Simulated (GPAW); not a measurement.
# 1T-MgCl2 monolayer: work function by functional and basis, part 2 of 2

Wanted: work functions and dipole of 1T-MgCl2 monolayer, with the cost of each level. Where a layer proves gapped, the work function hangs on where the smearing puts the Fermi level, and the band edges take its place.

GPAW 26.7.0; GPAW, PAW setups; layer in a repeated cell with vacuum, relaxation of atoms and in-plane cell (the session's first sound run).

So far, upper work function (eV): step 3 (the slab's potential, PBE, GPAW) 5.35; step 6 (OptPBE vdW: xc = "optPBE-vdW", GPAW, PAW setups, GPAW) 5.44; step 7 (self-consistent run: xc = "LDA") 5.59; step 8 (self-consistent run: xc = "vdW-DF2", GPAW, PAW setups, GPAW) 5.60; step 9 (real-space grid: mode = "fd", PBE, GPAW) 5.30.

**10. Atomic orbitals: mode = "lcao"**

Level of this step: GPAW, PAW setups; slab in vacuum (GPAW).

Atom-centred orbitals end a few angstrom from the surface, which tests how much the density's tail matters.

File run.py:

```python
import json
import numpy as np
from ase import Atoms
from gpaw import GPAW

slab = Atoms(
    ['Cl', 'Mg', 'Cl'],
    positions=[
        [1.83288, 1.05821, 7.00000],
        [-0.00000, -0.00000, 8.37687],
        [-0.00000, 2.11643, 9.75375]],
    cell=[[3.66576, 0.0, 0.0], [-1.83288, 3.17464, 0.0], [0.0, 0.0, 16.7537]],
    pbc=[True, True, False])

slab.calc = GPAW(mode='lcao', basis='dzp', h=0.18, xc='PBE', kpts={'size': (9, 9, 1), 'gamma': True},
                 occupations={'name': 'fermi-dirac', 'width': 0.05}, nbands='120%',
                 convergence={'density': 1e-05}, maxiter=200,
                 poissonsolver={'dipolelayer': 'xy'},
                 symmetry={'tolerance': 1e-3}, txt='slab.txt')
result = {}
energy = slab.get_potential_energy()
fermi = slab.calc.get_fermi_level()
v = slab.calc.get_electrostatic_potential().mean((0, 1)) - fermi
n = slab.calc.get_pseudo_density().mean((0, 1))
L = slab.cell[2, 2]
z = np.arange(len(v)) * L / len(v)
low, high = slab.positions[:, 2].min(), slab.positions[:, 2].max()
below, above = np.interp([low - 4.8, high + 4.8], z, v)
slopes = [np.interp(x, z, np.gradient(v, z)) for x in (low - 4.8, high + 4.8)]
eps = np.array([[slab.calc.get_eigenvalues(k, s) for k in range(len(slab.calc.get_ibz_k_points()))]
                for s in range(slab.calc.get_number_of_spins())]) - fermi
top, bottom = eps[eps < 0].max(), eps[eps > 0].min()
dipole = slab.get_dipole_moment()[2]
print(f'energy {energy:.4f} eV, Fermi level {fermi:.4f} eV, dipole {dipole:.5f} e A')
print(f'potential 4.8 A off the faces, from the Fermi level: lower {below:.4f} eV, upper {above:.4f} eV')
print(f'slope of the potential there: lower {slopes[0]:.5f}, upper {slopes[1]:.5f} eV/A')
print(f'nearest levels on the mesh: {top:.4f} and {bottom:.4f} eV')
print('magnetic moment', round(slab.get_magnetic_moment(), 3))
result.update(energy=energy, fermi=fermi, dipole=dipole, below=below, above=above, slopes=slopes, edges=[top, bottom],
              z=z.tolist(), v=v.tolist(), n=n.tolist(), positions=slab.positions.tolist(),
              forces=slab.get_forces(apply_constraint=False).tolist(), moments=slab.get_magnetic_moments().tolist())
json.dump(result, open('result.json', 'w'))
```

Started as:

```console
$ OMP_NUM_THREADS=1 OPENBLAS_NUM_THREADS=1 python run.py
```

What it wrote:

```text
energy -9.8070 eV, Fermi level -4.5162 eV, dipole 0.00043 e A
potential 4.8 A off the faces, from the Fermi level: lower 4.5195 eV, upper 4.5128 eV
slope of the potential there: lower -0.00000, upper -0.00000 eV/A
nearest levels on the mesh: -4.0614 and 2.1653 eV
magnetic moment 0.0
```

Elapsed: 20 s, on 1 thread of Arm Neoverse V1, shared host; peak memory 0.2 GiB.

This step gave:

| Item | Value |
| --- | --- |
| levels nearest the Fermi level on the mesh | -4.061, 2.165 eV from the Fermi level |
| upper work function | 4.513 eV |
| lower work function | 4.520 eV |
| upper ionisation energy | 8.574 eV |

The highest filled level lies 4.06 eV under the Fermi level, so the ionisation energy from the upper face is 4.513 + 4.06 = 8.574 eV, against 8.284 eV in the base run.

**11. All levels side by side**

Times are for 1 thread of Arm Neoverse V1, shared host. The series side by side:

| no. | run | upper ionisation energy (eV) | time | memory (GiB) |
| --- | --- | --- | --- | --- |
| 1 | pw | 8.284 | 26 s | 0.18 |
| 2 | RPBE | 8.224 | 26 s | 0.18 |
| 3 | revPBE | 8.212 | 26 s | 0.18 |
| 4 | optPBE vdW | 8.496 | 35 s | 0.32 |
| 5 | LDA | 8.452 | 24 s | 0.17 |
| 6 | vdW DF2 | 8.672 | 34 s | 0.32 |
| 7 | fd | 8.284 | 59 s | 0.32 |
| 8 | lcao | 8.574 | 20 s | 0.2 |

**12. Side by side**

Results and costs are gathered.

This step: comparison of work functions, dipole and cost (GPAW 26.7.0).

Ladder, by row:

| step | code | work function, upper (eV) | work function, lower (eV) | dipole (e Å) | wall time (s) | peak memory (GiB) | threads |
| --- | --- | --- | --- | --- | --- | --- | --- |
| pw | GPAW | 5.354 | 5.361 | 4.51e-4 | 25.67 | 0.18 | 1 |
| RPBE | GPAW | 5.262 | 5.269 | 4.51e-4 | 25.85 | 0.18 | 1 |
| revPBE | GPAW | 5.254 | 5.26 | 4.51e-4 | 25.65 | 0.18 | 1 |
| optPBE-vdW | GPAW | 5.44 | 5.446 | 4.51e-4 | 35.05 | 0.32 | 1 |
| LDA | GPAW | 5.586 | 5.593 | 4.52e-4 | 24.39 | 0.17 | 1 |
| vdW-DF2 | GPAW | 5.6 | 5.606 | 4.52e-4 | 33.65 | 0.32 | 1 |
| fd | GPAW | 5.298 | 5.305 | 4.32e-4 | 59.33 | 0.32 | 1 |
| lcao | GPAW | 4.513 | 4.52 | 4.32e-4 | 20.23 | 0.2 | 1 |

**13. A changed run**

One more run, with changed settings.

This step: GPAW, PAW setups; slab in vacuum (GPAW 26.7.0).

Changes to run.py since step 10:

```diff
@@ -3,3 +3,3 @@
 from ase import Atoms
-from gpaw import GPAW
+from gpaw import GPAW, PW
 
@@ -14,5 +14,5 @@
 
-slab.calc = GPAW(mode='lcao', basis='dzp', h=0.18, xc='PBE', kpts={'size': (9, 9, 1), 'gamma': True},
-                 occupations={'name': 'fermi-dirac', 'width': 0.05}, nbands='120%',
-                 convergence={'density': 1e-05}, maxiter=200,
+slab.calc = GPAW(mode=PW(400), xc='pbe96', kpts={'size': (9, 9, 1), 'gamma': True},
+                 occupations={'name': 'fermi-dirac', 'width': 0.05}, nbands='200%',
+                 convergence={'density': 1e-05}, maxiter=100,
                  poissonsolver={'dipolelayer': 'xy'},
```

What it wrote:

```text
NameError: Unknown functional: pbe96.
```

The job ended after 0.99 s (1 thread; peak memory 0.1 GiB).

The program refused the input before any cycle.

The program's message: “NameError: Unknown functional: pbe96.”

The change that led to it: xc = "pbe96".

**14. Summary of results**

- work function, upper and lower face (Fermi level placed in the gap by the smearing): 5.354 and 5.361 eV
- ionisation energy from the upper face (highest filled level on the mesh): 8.28 eV
- electron affinity from the upper face (lowest empty Kohn-Sham level on the mesh): 2.29 eV
- dipole along the normal: 4.5e-4 e Å

What this shows: With plane waves and PBE the ionisation energy from the upper face is 8.28 eV and the Kohn-Sham electron affinity 2.29 eV. The levels nearest the Fermi level on the mesh lie 6.00 eV apart, so the slab is gapped there: the smearing puts the Fermi level inside the gap, and from either face the ionisation energy is the work function plus 2.9 eV. Both are Kohn-Sham levels on the mesh, and semilocal gaps are too small, so the affinity tends to come out too large and the ionisation energy too small. Work functions of a gapped slab move with the place of the Fermi level in the gap; over the runs without a planted fault the highest filled level on the mesh lies 8.21 (revPBE) to 8.67 eV (vdW-DF2) under the upper vacuum level. The small printed dipole stands for a step of -7.0 meV from the lower to the upper face, and the probes find -6.7 meV; values this small are near the numerical noise of both. The layer's cell and atoms come from the relaxation; spin-orbit coupling and temperature are left out.

[Logs are printed without paths, hosts, clocks, repeated set-up lines and the standing remarks that a program may print on its own settings, such as how far it seeks lower states.]

[Hosts, paths, dates, database ids (printed as entryN), source tags and the programs' standing remarks are cut or masked in the printed files.]
